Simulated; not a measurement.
# LiF (model cell, started as zinc blende): from the cell to its phonons, part 2 of 3

How does LiF (model cell, started as zinc blende) vibrate, and is this structure a minimum?

DFT PBEsol, scalar-relativistic, plane waves, PAW.

So far. Step 3 (Bringing the structure to rest): Little changed from the start: no atom moved by 0.005 Å and no cell edge by 0.1 %. The relaxed cell has a = 4.311 Å (conventional setting).

The structure was built from a prototype and need not be the compound's stable phase.

## 4. Relaxing to small forces for the phonons

Phonons need a cell at rest on their own settings, so the relaxation is repeated with tight tolerances on forces and stress, using the mesh and the filling of the phonon run that follows.

Contents of input.yaml:

```yaml
crystal:
  lattice:
    - [0.0, 2.1556418767, 2.1556418767]
    - [2.1556418767, 0.0, 2.1556418767]
    - [2.1556418767, 2.1556418767, 0.0]
  atoms:
    - { symbol: Li, position: [0.0, 0.0, 0.0] }
    - { symbol: F, position: [0.25, 0.25, 0.25] }
kpoints:
  mp_grid: { grid: [8, 8, 8] }
hamiltonian:
  xc: pbesol
scf:
  occupations: { method: fixed }
output:
  forces: true
  stress: true
  eigenvalues: true
  write_density: true
  write_potential: true
  elf: true
  volumetric_format: npy
relax:
  adjacent_minimum: "off"
  f_tol: 0.001
  max_steps: 60
  cell: { stress_tol: 0.01 }
```

Launch:

```bash
$ dft run input.yaml --threads 4 --pin off --max-ram 7168MiB --backend cpu --events-out ev --progress --plain --runs-dir out
```

Numbers of over 12 decimals in the logs are rounded to 6 here.

The log of the run:

```text
[...]
Crystal: 2 atoms, lattice volume = 20.034 Å³
Basis set: ecut = 420 eV, 387 PW (Γ), exchange–correlation on 48×48×48 points (8 copies of the dense FFT grid, shifted against one another)
Bands: 9, of which v1, the nominal top of the filled ones, is band 5 counted from 1 (4 counted from 0)
Symmetry: 24 space group operations
[...]
k-points: 29 of 512 (time reversal used)
[...]
P = ⅓ Tr σ = -0.0065 GPa (-0.065 kbar)
--- Band table (eV; the first three rows and the last of 29) ---
[...]
--- Relaxed structure (1 steps of the walk, 1 accepted, 1 SCFs on fresh bases) ---
[...]
cell:  # Å, volume = 20.0336 Å³
    - [0.0, 2.1556418767, 2.1556418767]
    - [2.1556418767, 0.0, 2.1556418767]
    - [2.1556418767, 2.1556418767, 0.0]
  atoms:
    - { symbol: Li, position: [0.0, 0.0, 0.0] }
    - { symbol: F, position: [0.250000, 0.250000, 0.250000] }
[key lines of the parts left out:]
SCF converged after 5 iterations
Free energy (F): -1006.491067 eV
Fermi energy:    -1.036325 eV
```

It took 2.3 s on 4 threads of Arm Neoverse N1, shared host; peak memory 0.27 GiB; 3.4 s of CPU time.

Little changed from the start: no atom moved by 0.005 Å and no cell edge by 0.1 %.

This step gave:

| Property | Result |
| --- | --- |
| pressure | -0.006469 GPa |

Electrostatic potential energy in the ac plane of a cell with a along [110], b along [-110] and c along [001] of the cube at fractional y = 0.000, with atoms of Li and F within 0.2 Å of it. With pseudopotentials it is smooth inside the atoms' cores, unlike the true potential.

Ten even steps from '_' (-38 eV) to '@' (7 eV), each cell a mean:
```
::++%%@@%%@@%%++::--##@@%%%%@@##--
**%%%%==..==%%%%**##%%**::::**%%##
@@@@##______##@@@@@@@@--____--@@@@
@@@@%%..__..%%@@@@@@@@==____==@@@@
@@@@@@##++##@@@@@@@@@@%%++++%%@@@@
@@@@@@@@@@@@@@@@@@@@@@@@@@@@@@@@@@
@@@@@@@@@@@@@@@@@@@@@@@@@@@@@@@@@@
@@@@@@@@@@@@@@@@@@@@@@@@@@@@@@@@@@
@@@@@@@@@@@@@@@@@@@@@@@@@@@@@@@@@@
%%%%@@@@@@@@@@%%%%%%@@@@@@@@@@@@%%
==**%%@@@@@@%%**==++%%@@@@@@@@%%++
..==%%@@@@@@%%==..::**@@@@@@@@**::
```
Columns run along a (6.1 Å; values clipped at the 3rd and 97th percentile), rows up along c (4.3 Å), edges of the conventional cell, whose origin can differ from the input's. Atoms in or near the plane, at fractional coordinates: Li at (0.50, 0.00), Li at (0.00, 0.00), F at (0.75, 0.75), F at (0.25, 0.75).

Valence density in the ac plane of a cell with a along [110], b along [-110] and c along [001] of the cube at fractional y = 0.000, with atoms of Li and F within 0.2 Å of it. It is the smooth field of the valence electrons, not physical close to the nuclei.

Values in e/Å³, 7 rows by 16 columns, each cell a mean:
```
 3  1  0  1  2  1  0  2  3  1  0  1  2  1  0  2
 0  0  2  8 10  4  1  0  0  0  2  8 10  4  1  0
 0  0  1  3  4  1  0  0  0  0  1  3  4  1  0  0
 0  0  0  0  0  0  0  0  0  0  0  0  0  0  0  0
 0  0  0  0  0  0  0  0  0  0  0  0  0  0  0  0
 0  0  0  0  0  0  0  0  0  0  0  0  0  0  0  0
 5  1  0  0  0  0  0  3  5  1  0  0  0  0  0  3
```
Columns run along a (6.1 Å), rows up along c (4.3 Å), edges of the conventional cell, whose origin can differ from the input's. Atoms in or near the plane, at fractional coordinates: Li at (0.50, 0.00), Li at (0.00, 0.00), F at (0.75, 0.75), F at (0.25, 0.75).

ELF in the ac plane of a cell with a along [110], b along [-110] and c along [001] of the cube at fractional y = 0.000, with atoms of Li and F within 0.2 Å of it. It is the smooth field of the valence electrons, not physical close to the nuclei.

Ten even steps from '_' (0.01) to '@' (0.95), each cell a mean:
```
%%::::**##**::--%%**..==####==..**
....**%%%%%%**......--##%%%%##--..
__--####**####--__..**%%****%%**..
__--####**%%##--__..**%%####%%**..
__::++##%%##++::____==##%%%%##==__
____::++**++::______..--++++--..__
______......____________....______
__________________________________
__________________________________
__________________________________
++..__________..++==____________==
@@++__::--::__++@@%%....----....@@
```
Columns run along a (6.1 Å), rows up along c (4.3 Å), edges of the conventional cell, whose origin can differ from the input's. Atoms in or near the plane, at fractional coordinates: Li at (0.50, 0.00), Li at (0.00, 0.00), F at (0.75, 0.75), F at (0.25, 0.75).

The forces vanish by symmetry and the pressure is -0.006 GPa, within the tolerances set. The cell now holds 10.02 Å³/atom.

## 5. Linear response at the zone centre

The zone centre comes first: it holds the modes that light can see, as far as symmetry allows. The response to a homogeneous field gives the Born charges and the dielectric tensor, and its change with displacement the Raman tensors.

input.yaml, the sections that differ from step 4:

```yaml
output:
  eigenvalues: true
phonons:
  method: dfpt
  dielectric: true
  rigid_motions: translations
  raman: true
# crystal, kpoints, hamiltonian, scf: as in step 4
# relax: removed
```

The log of the run:

```text
[...]
Crystal: 2 atoms, lattice volume = 20.034 Å³
Basis set: ecut = 420 eV, 387 PW (Γ), exchange–correlation on 48×48×48 points (8 copies of the dense FFT grid, shifted against one another)
Bands: 9, of which v1, the nominal top of the filled ones, is band 5 counted from 1 (4 counted from 0)
Symmetry: 24 space group operations
k-points: 95 of 512 (irreducible under 4 space group operations, time reversal used)
[...]
SCF iter   1: F=—  HF=-1006.497745 eV  |F-HF|=—  |Δ(HF+E_count)|=         —  Δρ=1.28e-2  dr2=2.01e-2  ethr=1.77e-3  ⟨swp⟩=4.0  Hψ=4974  notcnv=0  defer=158
[...]
SCF iter   6: F=-1006.491067 eV  HF=-1006.491067 eV  |F-HF|=8.78e-11  |Δ(HF+E_count)|=   1.15e-8  Δρ=4.70e-7  dr2=3.22e-11  ethr=1.00e-12  ⟨swp⟩=5.0  Hψ=4949  notcnv=0
SCF 1 converged in 6 iterations: F = -1006.491067 eV  dr2 = 3.22e-11
[...]
DFPT response loops at Γ: preconditioner auto → none (the input reference at scf.mixing.eps_inf says where Resta's filter doesn't serve); β = 0.50; Broyden in place of MSR1
── the response to a field inside a basis, on 8×8×8 k-points: an SCF that follows is theirs, and a resumed run solves both again ──
Bands: 6, of which v1, the nominal top of the filled ones, is band 5 counted from 1 (4 counted from 0)
k-points: 60 of 512 (irreducible under 6 space group operations, time reversal used)
[...]
Eigensolver: Dense (60 Hₖ)
SCF iter   1: F=—  HF=-1006.494226 eV  |F-HF|=—  |Δ(HF+E_count)|=         —  Δρ=8.45e-4  dr2=2.14e-5  ethr=1.00e-1
[...]
SCF iter   5: F=-1006.494230 eV  HF=-1006.494230 eV  |F-HF|=3.87e-12  |Δ(HF+E_count)|=   7.43e-9  Δρ=1.69e-7  dr2=4.10e-12  ethr=5.99e-11
SCF 1 converged in 5 iterations: F = -1006.494230 eV  dr2 = 4.10e-12
[...]
SCF converged after 6 iterations
Free energy (F): -1006.491067 eV
[...]
Internal energy: -1006.491067 eV  (E = F + TS)
E sigma→0 (E₀):  -1006.491067 eV
Fermi energy:    -1.036318 eV
[...]
--- Band table (eV; the first three rows and the last of 95) ---
[...]
--- Phonons (Γ-DFPT): 2 representative perturbations + reference, on 95 of 512 k-points (Σ response iterations 7) ---
  k mesh reduced under 4 symmetry operations, with k and −k counted as one. Each operation leaves every solved perturbation unchanged. A smaller set is not considered because the run solves the response to a homogeneous field
  ASR residual: 3.600e-5 → 0.000e0 eV/Å²; symmetrization residual: 8.101e-7 eV/Å²
  ASR residual per site (eV/Å²): 3.51e-5 3.60e-5
  Γ frequencies (cm⁻¹): 0.00 0.00 0.00 430.90 430.90 430.90
  ε∞ (high-frequency dielectric tensor):
        1.904295     0.000000    -0.000000
       -0.000000     1.904295     0.000000
        0.000000    -0.000000     1.904295
  ε⁰ (static dielectric tensor: ions relaxed, cell fixed):
        4.424884     0.000000     0.000000
        0.000000     4.424884    -0.000000
        0.000000    -0.000000     4.424884
  ε⁰ − ε∞ (ionic part):
        2.520589     0.000000     0.000000
        0.000000     2.520589    -0.000000
        0.000000    -0.000000     2.520589
  softest optical mode at Γ: 430.90 cm⁻¹; the repairs (sum rule, projections) moved no ω² at Γ by more than (1.25 cm⁻¹)²
  Born effective charges Z* (e; rows j = field, columns β = displacement):
    site 0:
         0.98416   -0.00000    0.00000
         0.00000    0.98416   -0.00000
        -0.00000   -0.00000    0.98416
    site 1:
        -0.98416    0.00000   -0.00000
        -0.00000   -0.98416    0.00000
         0.00000    0.00000   -0.98416
  Z* charge neutrality: 1.450e-5 e pre-enforcement
  k-mesh period / interband length: 24.4 Å / 0.77 Å = 31.85 at k = (0.0000, 0.0000, 0.0000), direct gap 7.675 eV — 14 or more, which is no proof of convergence
  Raman tensors (in the event stream and the table raman_tensors.tsv): an entry may err by 6.8e-4 Å², one of the second-order susceptibility by 3.1e-3 pm/V (basis, points and sum rule); their sum over the sites missed zero by 2.864e-8 Å² ahead of its enforcement
  optical modes at Γ without the LO–TO term, one row a degenerate level:
      ω (cm⁻¹)  modes    IR ((D/Å)²/amu)  static Raman (Å⁴/amu)  depolarisation
        430.90      3            13.1881                 0.3465           0.750
  optical modes at Γ + LO–TO along q̂ = [1.0000, 0.0000, 0.0000]:
      ω (cm⁻¹)  modes    IR ((D/Å)²/amu)  static Raman (Å⁴/amu)  depolarisation
        430.90      2             8.7921                 0.2310           0.750
        656.85      1             4.3960                 0.0126           0.750
  optical modes at Γ + LO–TO along q̂ = [0.0000, 1.0000, 0.0000]:
      ω (cm⁻¹)  modes    IR ((D/Å)²/amu)  static Raman (Å⁴/amu)  depolarisation
        430.90      2             8.7921                 0.2310           0.750
        656.85      1             4.3960                 0.0126           0.750
  optical modes at Γ + LO–TO along q̂ = [0.0000, 0.0000, 1.0000]:
      ω (cm⁻¹)  modes    IR ((D/Å)²/amu)  static Raman (Å⁴/amu)  depolarisation
        430.90      2             8.7921                 0.2310           0.750
        656.85      1             4.3960                 0.0126           0.750
```

Run time: 41 s. Hardware: 4 threads; peak memory 0.49 GiB; 1.8 min of CPU time.

This step gave:

- sum-rule residual before enforcement: 3.60e-5 eV/Å²
- miss of the charge sum rule: 1.45e-5 e
- point group: -43m
- highest optical mode at the zone centre (no LO-TO term): 430.9 cm⁻¹
- lowest optical zone-centre mode: 430.9 cm⁻¹
- mean high-frequency dielectric constant: 1.904
- largest Born charge (third of the trace): 0.9842 e
- mean static dielectric constant: 4.425
- top of the zone-centre spectrum with the field: 656.9 cm⁻¹

Without the LO-TO term. Patterns of degenerate modes are one choice out of their space. The modes at Γ (shares of kinetic energy by element, %):

| mode | frequency (cm⁻¹) | symmetry | Li % | F % |
| --- | --- | --- | --- | --- |
| 1 | 0.0 | acoustic | 27 | 73 |
| 2 | 0.0 | acoustic | 27 | 73 |
| 3 | 0.0 | acoustic | 27 | 73 |
| 4 | 430.9 | T2 | 73 | 27 |
| 5 | 430.9 | T2 | 73 | 27 |
| 6 | 430.9 | T2 | 73 | 27 |

Displacements in mode 4 (430.9 cm⁻¹), the largest set to 1:
```
Li1  1.00  0.00  0.00
F2  -0.37  0.00  0.00
```

Optical modes at the zone centre, without and with the macroscopic field of the longitudinal modes; each column is sorted by frequency, so a row need not hold one and the same mode. Modes with and without the field, by row:

| rank among optical modes | no field (cm⁻¹) | q along (1, 0, 0) (cm⁻¹) |
| --- | --- | --- |
| 1 | 430.9 | 430.9 |
| 2 | 430.9 | 430.9 |
| 3 | 430.9 | 656.9 |

Born charge (rows field, columns displacement) (e), principal values of the symmetric part by kind of site:

| atom | atoms with these values | low | middle | high | mean |
| --- | --- | --- | --- | --- | --- |
| Li1 | 1 | 0.9842 | 0.9842 | 0.9842 | 0.9842 |
| F2 | 1 | -0.9842 | -0.9842 | -0.9842 | -0.9842 |

In full for F2:

```
-0.9842  0.0000  0.0000
 0.0000 -0.9842  0.0000
 0.0000  0.0000 -0.9842
```

High-frequency dielectric tensor:

```
1.90 0.00 0.00
0.00 1.90 0.00
0.00 0.00 1.90
```

Static dielectric tensor (ions relaxed, fixed cell):

```
4.42 0.00 0.00
0.00 4.42 0.00
0.00 0.00 4.42
```

Transverse modes. Infrared lines, with heights relative to the strongest:

| position (cm⁻¹) | label | relative intensity |
| --- | --- | --- |
| 431 | T2 | 100 |

Activity x (w_L - w)^4 (n + 1)/w, 532 nm, 300 K; modes without the macroscopic field alone. Raman lines, with heights relative to the strongest:

| position (cm⁻¹) | label | relative intensity |
| --- | --- | --- |
| 431 | T2 | 100 |

Static second-order susceptibility (pm/V), twice the coefficient d of second-harmonic generation. Second order susceptibility, by row:

| field along | xx | yy | zz | yz | xz | xy |
| --- | --- | --- | --- | --- | --- | --- |
| x | 0 | 0 | 0 | -0.75 | 0 | 0 |
| y | 0 | 0 | 0 | 0 | -0.75 | 0 |
| z | 0 | 0 | 0 | 0 | 0 | -0.75 |

Before it was imposed, the acoustic sum rule was missed by 3.6e-5 eV/Å² and the charge sum rule by 1.4e-5 e. Small misses are needed for a sound result but don't prove that mesh and cutoff are converged. The lowest optical mode is real, 431 cm⁻¹.

[end of part 2 of 3]

[Logs are printed without paths, hosts, clocks, repeated set-up lines and the standing remarks that a program may print on its own settings, such as how far it seeks lower states.]

[Hosts, paths, dates, database ids (printed as entryN), source tags and the programs' standing remarks are cut or masked in the printed files.]
